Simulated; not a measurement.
## k-point convergence of GW for TeWS (2H monolayer (Janus))

Aim: the G0W0 gap of TeWS (2H monolayer (Janus)) on a series of meshes, at fixed bands and cutoff.

Program: an electronic-structure code. Level of theory: G0W0 on PBEsol, plane waves, PAW; PAW set soft_1. Results are calculated unless marked as measured.

## (1) Starting point

The cell holds 3 atoms: 1 W, 1 S and 1 Te. Its edges and angles: a = 3.317 Å, b = 3.317 Å, c = 30.000 Å, α = 90.0°, β = 90.0°, γ = 120.0°. Vacuum lies along c.

The structure was relaxed with PBEsol. The runs that relaxed it are not among those shown. Spin-orbit coupling is left out unless a step names it. The Coulomb interaction is cut off across the vacuum.

## (2) The 3×3×1 mesh

G0W0 replaces the xc potential by the self-energy, built once from these orbitals. Only a window of levels is corrected, while the sums run over the empty bands that the input names. This step takes PAW set soft_1 files.

input.yaml reads:

```yaml
crystal:
  lattice:
    - [3.3167093228, 0.0, 0.0]
    - [-1.6583546614, 2.8723545305, 0.0]
    - [0.0, 0.0, 30.0]
  atoms:
    - { symbol: W, position: [0.3333333333, 0.6666666667, 0.5071411286] }
    - { symbol: S, position: [0.6666666667, 0.3333333333, 0.5563709437] }
    - { symbol: Te, position: [0.6666666667, 0.3333333333, 0.4436290563] }
  periodic: [true, true, false]
kpoints:
  mp_grid: { grid: [3, 3, 1] }
hamiltonian:
  xc: pbesol
  pseudopotentials: { kind: paw, paw: { folder: soft_1 }, xc_functional: pbe }
scf:
  occupations: { method: fixed }
gw:
  n_empty_bands: 257
  ecut_chi: 54.0
  qp_bands: [v2, c2]
  qp_kpoints: band_edges
  screening: { model: contour_deformation }
```

On the command line:

```console
> dft run input.yaml --threads 4 --pin off --max-ram 17510MiB --backend cpu --events-out ev --progress --plain --runs-dir out
```

Numbers of over 12 decimals in the logs are rounded to 6 here.

The log of the run:

```text
Engine: dft, aarch64-unknown-linux-gnu
Pseudopotentials: kind: paw
Pseudopotential: W, paw, valence charge 14, recommended cutoff 420 eV (normal), soft_1/W.paw
Pseudopotential: S, paw, valence charge 6, recommended cutoff 420 eV (normal), soft_1/S.paw
Pseudopotential: Te, paw, valence charge 16, recommended cutoff 420 eV (normal), soft_1/Te.paw
Functional definition: PBEsol
  exchange = pbesol_x
  correlation = pbesol_c
Crystal: 3 atoms, lattice volume = 285.803 Å³
Basis set: ecut = 420 eV, 5657 PW (Γ)
Bands: 22, of which v1, the nominal top of the filled ones, is band 18 counted from 1 (17 counted from 0)
Symmetry: 6 space group operations
Space group: P3m1 (ITA 156), of the structure as read, at distance tolerance 6.6e-5 Å
k-points: 3 of 9 (time reversal used)
Non-local potential: W, projectors of the file, l = 0: 3, l = 1: 2, l = 2: 2, l = 3: 1
Non-local potential: S, projectors of the file, l = 0: 2, l = 1: 2, l = 2: 1
Non-local potential: Te, projectors of the file, l = 0: 2, l = 1: 2, l = 2: 2, l = 3: 1
PAW form: soft (Blöchl's): semilocal exchange-correlation on the pseudo side does not see the compensation charge
PAW frozen core: W, regenerated for the run's functional, and the local potential with it (the file was generated under x = pbe(κ = 0.804, μ = 0.219515), c = pbe(β = 0.066725))
PAW frozen core: S, regenerated for the run's functional, and the local potential with it (the file was generated under x = pbe(κ = 0.804, μ = 0.219515), c = pbe(β = 0.066725))
PAW frozen core: Te, regenerated for the run's functional, and the local potential with it (the file was generated under x = pbe(κ = 0.804, μ = 0.219515), c = pbe(β = 0.066725))
PAW one-centre angular grid: W, 590 points (default); XC on 64 Gauss nodes
PAW one-centre angular grid: S, 110 points (default); XC on 64 Gauss nodes
PAW one-centre angular grid: Te, 590 points (default); XC on 64 Gauss nodes
Initial density: superposition of atomic densities (neutral atoms: chi_scale 0, normalization atom)
Initial wavefunctions: pseudopotential atomic-orbital guess
Functional: x = pbesol(κ = 0.804, μ = 0.123457), c = pbesol(β = 0.046)
SCF iter   1: F=—  HF=-18045.918500 eV  |F-HF|=—  |Δ(HF+E_count)|=         —  Δρ=1.68e-2  dr2=4.17e0  ethr=3.10e-3  ⟨swp⟩=6.7  Hψ=387  notcnv=0  defer=6
preconditioner: auto → Resta (q_TF=auto, 1.932 Å⁻¹)  ε∞=2.3  [insulator: Δε(μ)=1.354 eV  Ē_g=8.332 eV  n_scr=18 (ndim 8)  ℏωp=9.3 eV  f_vac=0.748  ε∞_Penn≈2.3  vacuum switching on, ρ_ref=5.0e-3 e/Å³]
SCF iter   2: F=—  HF=-18046.242563 eV  |F-HF|=—  |Δ(HF+E_count)|=   3.24e-1  Δρ=1.83e-2  dr2=1.08e1  ethr=3.10e-3  ⟨swp⟩=7.3  Hψ=251  notcnv=0  defer=4  recentre
SCF iter   3: F=—  HF=-18045.466103 eV  |F-HF|=—  |Δ(HF+E_count)|=   7.76e-1  Δρ=1.01e-2  dr2=9.38e-1  ethr=3.10e-3  ⟨swp⟩=6.3  Hψ=179  notcnv=0  defer=6
SCF iter   4: F=—  HF=-18045.323539 eV  |F-HF|=—  |Δ(HF+E_count)|=   1.43e-1  Δρ=2.56e-3  dr2=2.32e-2  ethr=2.61e-3  ⟨swp⟩=3.3  Hψ=122  notcnv=0  defer=5
SCF iter   5: F=—  HF=-18045.325507 eV  |F-HF|=—  |Δ(HF+E_count)|=   1.97e-3  Δρ=1.50e-3  dr2=7.31e-3  ethr=6.46e-5  ⟨swp⟩=4.7  Hψ=167  notcnv=0  defer=6
SCF iter   6: F=—  HF=-18045.324465 eV  |F-HF|=—  |Δ(HF+E_count)|=   1.04e-3  Δρ=6.73e-4  dr2=1.19e-3  ethr=2.03e-5  ⟨swp⟩=4.7  Hψ=130  notcnv=0  defer=6
SCF iter   7: F=—  HF=-18045.324564 eV  |F-HF|=—  |Δ(HF+E_count)|=   9.87e-5  Δρ=1.77e-4  dr2=1.19e-4  ethr=3.32e-6  ⟨swp⟩=2.7  Hψ=134  notcnv=0  defer=6
SCF iter   8: F=—  HF=-18045.324576 eV  |F-HF|=—  |Δ(HF+E_count)|=   1.18e-5  Δρ=6.22e-5  dr2=2.07e-5  ethr=3.30e-7  ⟨swp⟩=3.3  Hψ=144  notcnv=0  defer=6
SCF iter   9: F=—  HF=-18045.324585 eV  |F-HF|=—  |Δ(HF+E_count)|=   8.88e-6  Δρ=1.74e-5  dr2=1.59e-6  ethr=5.76e-8  ⟨swp⟩=2.7  Hψ=134  notcnv=0  defer=6
SCF iter  10: F=—  HF=-18045.324585 eV  |F-HF|=—  |Δ(HF+E_count)|=   6.46e-7  Δρ=8.97e-6  dr2=8.63e-7  ethr=4.41e-9  ⟨swp⟩=4.0  Hψ=142  notcnv=0  defer=6
SCF iter  11: F=-18045.324585 eV  HF=-18045.324585 eV  |F-HF|=4.29e-8  |Δ(HF+E_count)|=   4.22e-8  Δρ=5.22e-6  dr2=7.56e-8  ethr=2.78e-10  ⟨swp⟩=11.3  Hψ=469  notcnv=0
SCF 1 converged in 11 iterations: F = -18045.324585 eV  dr2 = 7.56e-8
[...]
NSCF: frozen V_eff on 3 k-points
G₀W₀ screening: q 1/3
[... further progress lines ...]
NSCF: frozen V_eff on 1 k-points
SCF converged after 11 iterations
Free energy (F): -18045.324585 eV
Harris-Foulkes:  -18045.324585 eV  (|F-HF|=4.29e-8)
Internal energy: -18045.324585 eV  (E = F + TS)
E sigma→0 (E₀):  -18045.324585 eV
Fermi energy:    -5.057048 eV
--- Per-component energies (eV) ---
  E_band       = -1019.832136
  E_kinetic    = 702.661601
  E_local      = -75207.750298  (includes V_loc(G=0)·N_el)
  E_nonlocal   = 81.385507
  E_hartree    = 37196.100971
  E_xc         = -476.030292
  E_vxc        = -416.451047  (∫ρ·V_xc dr)
  E_paw        = -13638.075175  (= ΣΔE_a)
  E_vpaw       = -571.865299  (= ΣTr[D̂ρ^β])
  E_aug_tail   = 0.000232  (compensation charges beyond the density's cutoff)
  E_ewald      = 33295.724253
  E_core_change = 0.658618  (= ΣΔE_core)
  E_smearing   = -0.000000  (= −TS)
  E_closure    = -0.000000  (closes the sum)
  Σ components = -18045.324585   (vs F -18045.324585, Δ=0.00e0)
--- Band table (eV) ---
  k-point 0: bands = [... 14 lower, -7.9050, -5.9197, -5.9197, -5.0570, -2.2382 (-2.2382°), -2.2382 (-2.2382°), -1.4187, -1.2505]
  k-point 1: bands = [... 14 lower, -8.0684, -7.2932, -6.1236, -5.9760, -3.4329, -2.7546, -1.6201, -0.8560]
  k-point 2: bands = [... 14 lower, -8.7450, -8.6262, -7.2894, -5.2959, -3.6263, -2.5852, -1.5475, -0.3822]
  ° read free of the cell's end (the report's vacuum.weakly_bound_levels)
--- G₀W₀: contour deformation, 7 samples at zero and on the imaginary axis and 1 off it, 9 q-points, 257 empty bands' worth ---
  eigenvalues of the whole cell's RPA ε∞ on this k-mesh (on a slab, of 1 + 4πα/V) = 1.1834, 4.9054, 4.9054; static W/v taken at q = 0 is 0.401097
  gw.qp_kpoints: band_edges: 3 of 3 stored k-points solved, in 1 pass; an edge of the gap read off the rows below is read off those points alone
    ik  band        ε_KS         Σx   Σc(E_QP)       V_xc       Z   E_QP_lin       E_QP  E_QP is
     0    17     -5.9197   -19.9890     1.5063   -18.7118  0.7099    -5.6925    -5.6906  root
     0    18     -5.0570   -17.6649     1.0727   -16.6833  0.7121    -4.9662    -4.9660  root
     0    19     -2.2382   -13.5645    -3.9733   -18.2293  0.7033    -1.5220    -1.5467  root
     0    20     -2.2382   -13.5645    -3.9733   -18.2293  0.7033    -1.5220    -1.5467  root
     1    17     -6.1236   -18.1316     1.6352   -16.5542  0.7000    -6.0661    -6.0659  root
     1    18     -5.9760   -18.5518     1.6844   -16.9944  0.7165    -5.8496    -5.8490  root
     1    19     -3.4329   -12.9296    -3.7218   -17.2202  0.7180    -2.8488    -2.8641  root
     1    20     -2.7546   -14.8127    -3.9302   -19.4375  0.7050    -2.0306    -2.0601  root
     2    17     -7.2894   -18.7895     2.4947   -16.2973  0.6924    -7.2867    -7.2868  root
     2    18     -5.2959   -18.1317     1.0209   -17.2695  0.7127    -5.1380    -5.1372  root
     2    19     -3.6263   -14.5784    -4.1843   -19.4934  0.7029    -2.8673    -2.8957  root
     2    20     -2.5852   -13.0596    -3.8241   -17.4601  0.7150    -1.9911    -2.0088  root
```

Run time: 18 s. Hardware: 4 threads of Arm Neoverse V2, shared host; peak memory 1.6 GiB.

In the SCF lines HF is the Harris–Foulkes energy and dr2 the Hartree energy of the density residual, in eV; the loop may stop once dr2 is under the threshold and the program's other checks hold. Hψ counts applications of the Hamiltonian.

This step gave:

```yaml
bands_summed: 275
plane_waves_in_the_screening_matrix: 209
q_points_in_the_mesh: 9
g0w0_gap_on_the_mesh: 2.070 eV
k_of_the_valence_top: 0, 0, 0
k_of_the_conduction_bottom: 0.3333, 0.3333, 0
starting_gap_on_the_mesh: 1.431 eV
z_at_the_valence_top: 0.7121
z_at_the_conduction_bottom: 0.7029
least_direct_g0w0_gap_on_the_computed_points: 2.242 eV
```

The gap on the mesh goes from 1.43 eV to 2.07 eV, a correction of +0.64 eV. Between the two edge states, bare exchange in place of the xc potential would open the gap by 5.90 eV, and correlation takes back 5.26 eV.

## (3) The 6×6×1 mesh

A second mesh at equal bands and cutoff isolates the sampling error.

Changes to input.yaml since step 2:

```diff
@@ -11,3 +11,3 @@
 kpoints:
-  mp_grid: { grid: [3, 3, 1] }
+  mp_grid: { grid: [6, 6, 1] }
 hamiltonian:
```

The log of the run:

```text
[...]
Crystal: 3 atoms, lattice volume = 285.803 Å³
Basis set: ecut = 420 eV, 5657 PW (Γ)
Bands: 22, of which v1, the nominal top of the filled ones, is band 18 counted from 1 (17 counted from 0)
[... 1 set-up line as in the run before ...]
[...]
k-points: 7 of 36 (time reversal used)
[...]
SCF iter   1: F=—  HF=-18045.848784 eV  |F-HF|=—  |Δ(HF+E_count)|=         —  Δρ=1.70e-2  dr2=3.58e0  ethr=3.10e-3  ⟨swp⟩=7.3  Hψ=932  notcnv=0  defer=13
[...]
SCF iter  11: F=-18045.302888 eV  HF=-18045.302888 eV  |F-HF|=2.52e-8  |Δ(HF+E_count)|=   1.03e-8  Δρ=1.21e-6  dr2=2.73e-8  ethr=2.78e-10  ⟨swp⟩=2.7  Hψ=319  notcnv=0
SCF 1 converged in 11 iterations: F = -18045.302888 eV  dr2 = 2.73e-8
[...]
NSCF: frozen V_eff on 7 k-points
G₀W₀ screening: q 1/7
[... further progress lines ...]
SCF converged after 11 iterations
Free energy (F): -18045.302888 eV
[...]
0    17     -5.9748   -19.7649     1.1454   -18.7653  0.7286    -5.8296    -5.8291  root
     0    18     -5.0860   -17.6605     0.9439   -16.7118  0.7280    -5.0909    -5.0909  root
     0    19     -2.2810   -13.7313    -3.7368   -18.2395  0.7205    -1.4858    -1.5095  root
     0    20     -2.2810   -13.7313    -3.7368   -18.2395  0.7205    -1.4858    -1.5095  root
     1    17     -6.2382   -19.3603     1.2749   -18.1933  0.7259    -6.1307    -6.1304  root
     1    18     -5.3630   -18.3306     1.2011   -17.1480  0.7242    -5.3445    -5.3445  root
     1    19     -2.9864   -12.5077    -3.4131   -16.6222  0.7403    -2.2665    -2.2850  root
     1    20     -2.3420   -13.2235    -3.8786   -17.8573  0.7284    -1.5648    -1.5869  root
[...]
6    17     -7.2903   -18.8660     2.4027   -16.3259  0.7110    -7.4276    -7.4277  root
     6    18     -5.3802   -17.8173     0.5667   -17.3424  0.7312    -5.2886    -5.2883  root
     6    19     -3.6986   -15.2264    -3.4983   -19.5152  0.7261    -2.8877    -2.9081  root
     6    20     -2.6184   -13.0126    -3.7301   -17.4595  0.7310    -1.8811    -1.9015  root
[key lines of the parts left out:]
Fermi energy:    -5.085993 eV
```

The job ended after 70 s (4 threads; peak memory 2.1 GiB; 4.5 min of CPU time).

This step gave:

```
bands summed                                 : 275
plane waves in the screening matrix          : 209
q-points in the mesh                         : 36
G0W0 gap on the mesh                         : 2.069 eV
k of the valence top                         : 0, 0, 0
k of the conduction bottom                   : 0.1667, 0.1667, 0
starting gap on the mesh                     : 1.368 eV
Z at the valence top                         : 0.7280
Z at the conduction bottom                   : 0.7404
least direct G0W0 gap on the computed points : 2.380 eV
```

Against the run with 3×3×1 mesh, 257 empty bands, screening to 54 eV, PAW set soft_1 files, the gap moves by −0.001 eV, while the start moved by −0.06 eV. A band edge is found at another k point on this mesh.

## (4) The 9×9×1 mesh

Changes to input.yaml since step 3:

```diff
@@ -11,3 +11,3 @@
 kpoints:
-  mp_grid: { grid: [6, 6, 1] }
+  mp_grid: { grid: [9, 9, 1] }
 hamiltonian:
```

The log of the run:

```text
[...]
Crystal: 3 atoms, lattice volume = 285.803 Å³
Basis set: ecut = 420 eV, 5657 PW (Γ)
Bands: 22, of which v1, the nominal top of the filled ones, is band 18 counted from 1 (17 counted from 0)
[... 1 set-up line as in the run before ...]
[...]
k-points: 12 of 81 (time reversal used)
[...]
1    20     -2.2007   -12.5545    -3.6713   -16.9889  0.7311    -1.4179    -1.4377  root
[...]
11    17     -7.2916   -18.8760     2.3961   -16.3262  0.7111    -7.4457    -7.4454  root
    11    18     -5.3825   -17.7446     0.4884   -17.3426  0.7341    -5.2962    -5.2960  root
    11    19     -3.6997   -15.3095    -3.4116   -19.5155  0.7294    -2.8871    -2.9053  root
    11    20     -2.6199   -13.0089    -3.7167   -17.4597  0.7330    -1.8655    -1.8858  root
[key lines of the parts left out:]
SCF converged after 11 iterations
Free energy (F): -18045.304219 eV
Fermi energy:    -5.086406 eV
```

Elapsed: 3.5 min, on 4 threads; peak memory 2 GiB.

This step gave:

```yaml
bands_summed: 275
plane_waves_in_the_screening_matrix: 209
g0w0_gap_on_the_mesh: 2.143 eV
k_of_the_valence_top: 0, 0, 0
k_of_the_conduction_bottom: 0.1111, 0.2222, 0
starting_gap_on_the_mesh: 1.387 eV
least_direct_g0w0_gap_on_the_computed_points: 2.391 eV
```

Against the run with 6×6×1 mesh, 257 empty bands, screening to 54 eV, PAW set soft_1 files, the gap moves by +0.07 eV. A band edge is found at another k point on this mesh.

## (5) The meshes together

Times are wall times on 4 threads of Arm Neoverse V2, shared host, good to a factor of about two.

```
 mesh  points  irreducible  start (eV)  G0W0 (eV)  shift (eV)  mean of 1 + 4πα/V (set by the cell height)     time
3×3×1       9            3       1.431      2.070      +0.640                                        3.66     18 s
6×6×1      36            7       1.368      2.069      +0.702                                        3.40     70 s
9×9×1      81           12       1.387      2.143      +0.756                                        3.34  3.5 min
```

## (6) Outcome

- 3×3×1: 2.070 eV (shift +0.640)
- 6×6×1: 2.069 eV (shift +0.702)
- 9×9×1: 2.143 eV (shift +0.756)
- settings: PBEsol start, 257 empty bands, 54 eV

In words: The shift is +0.64 eV on 3×3×1 and +0.76 eV on 9×9×1. On 9×9×1 the edges lie at Γ and (0.111, 0.222, 0.000), on 6×6×1 at Γ and (0.167, 0.167, 0.000), so these two shifts belong to different pairs of states. The mean of 1 + 4πα/V (set by the cell height) ranges from 3.34 to 3.66 and ends at 3.34. On 9×9×1 the states that bound the G0W0 gap lie 1.415 eV apart in the start, so part of the shift is a change of edge. The starting gap changes too, by 0.06 eV, since the meshes hold different points and converge the density differently. From 9 to 81 points the time grows 12-fold. Bands and cutoff are modest here, so the values stand off the basis limit. The mesh in the plane is coarse for a sheet; gap and any exciton binding can still move on denser ones. The many-body steps are scalar-relativistic: spin-orbit coupling is not in them.

[Paths, hosts, dates, memory and timing lines, banners, echoed tables and standing remarks are left out of the program output.]

[Logs are printed without paths, hosts, clocks, repeated set-up lines and the standing remarks that a program may print on its own settings, such as how far it seeks lower states.]

[Runs of the session that timed out or met a known fault of the program may be left out.]

[Cells called generated may have been cut or substituted from an entry of the Crystallography Open Database or the Materials Project.]

[Hosts, paths, dates, database ids (printed as entryN), source tags and the programs' standing remarks are cut or masked in the printed files.]
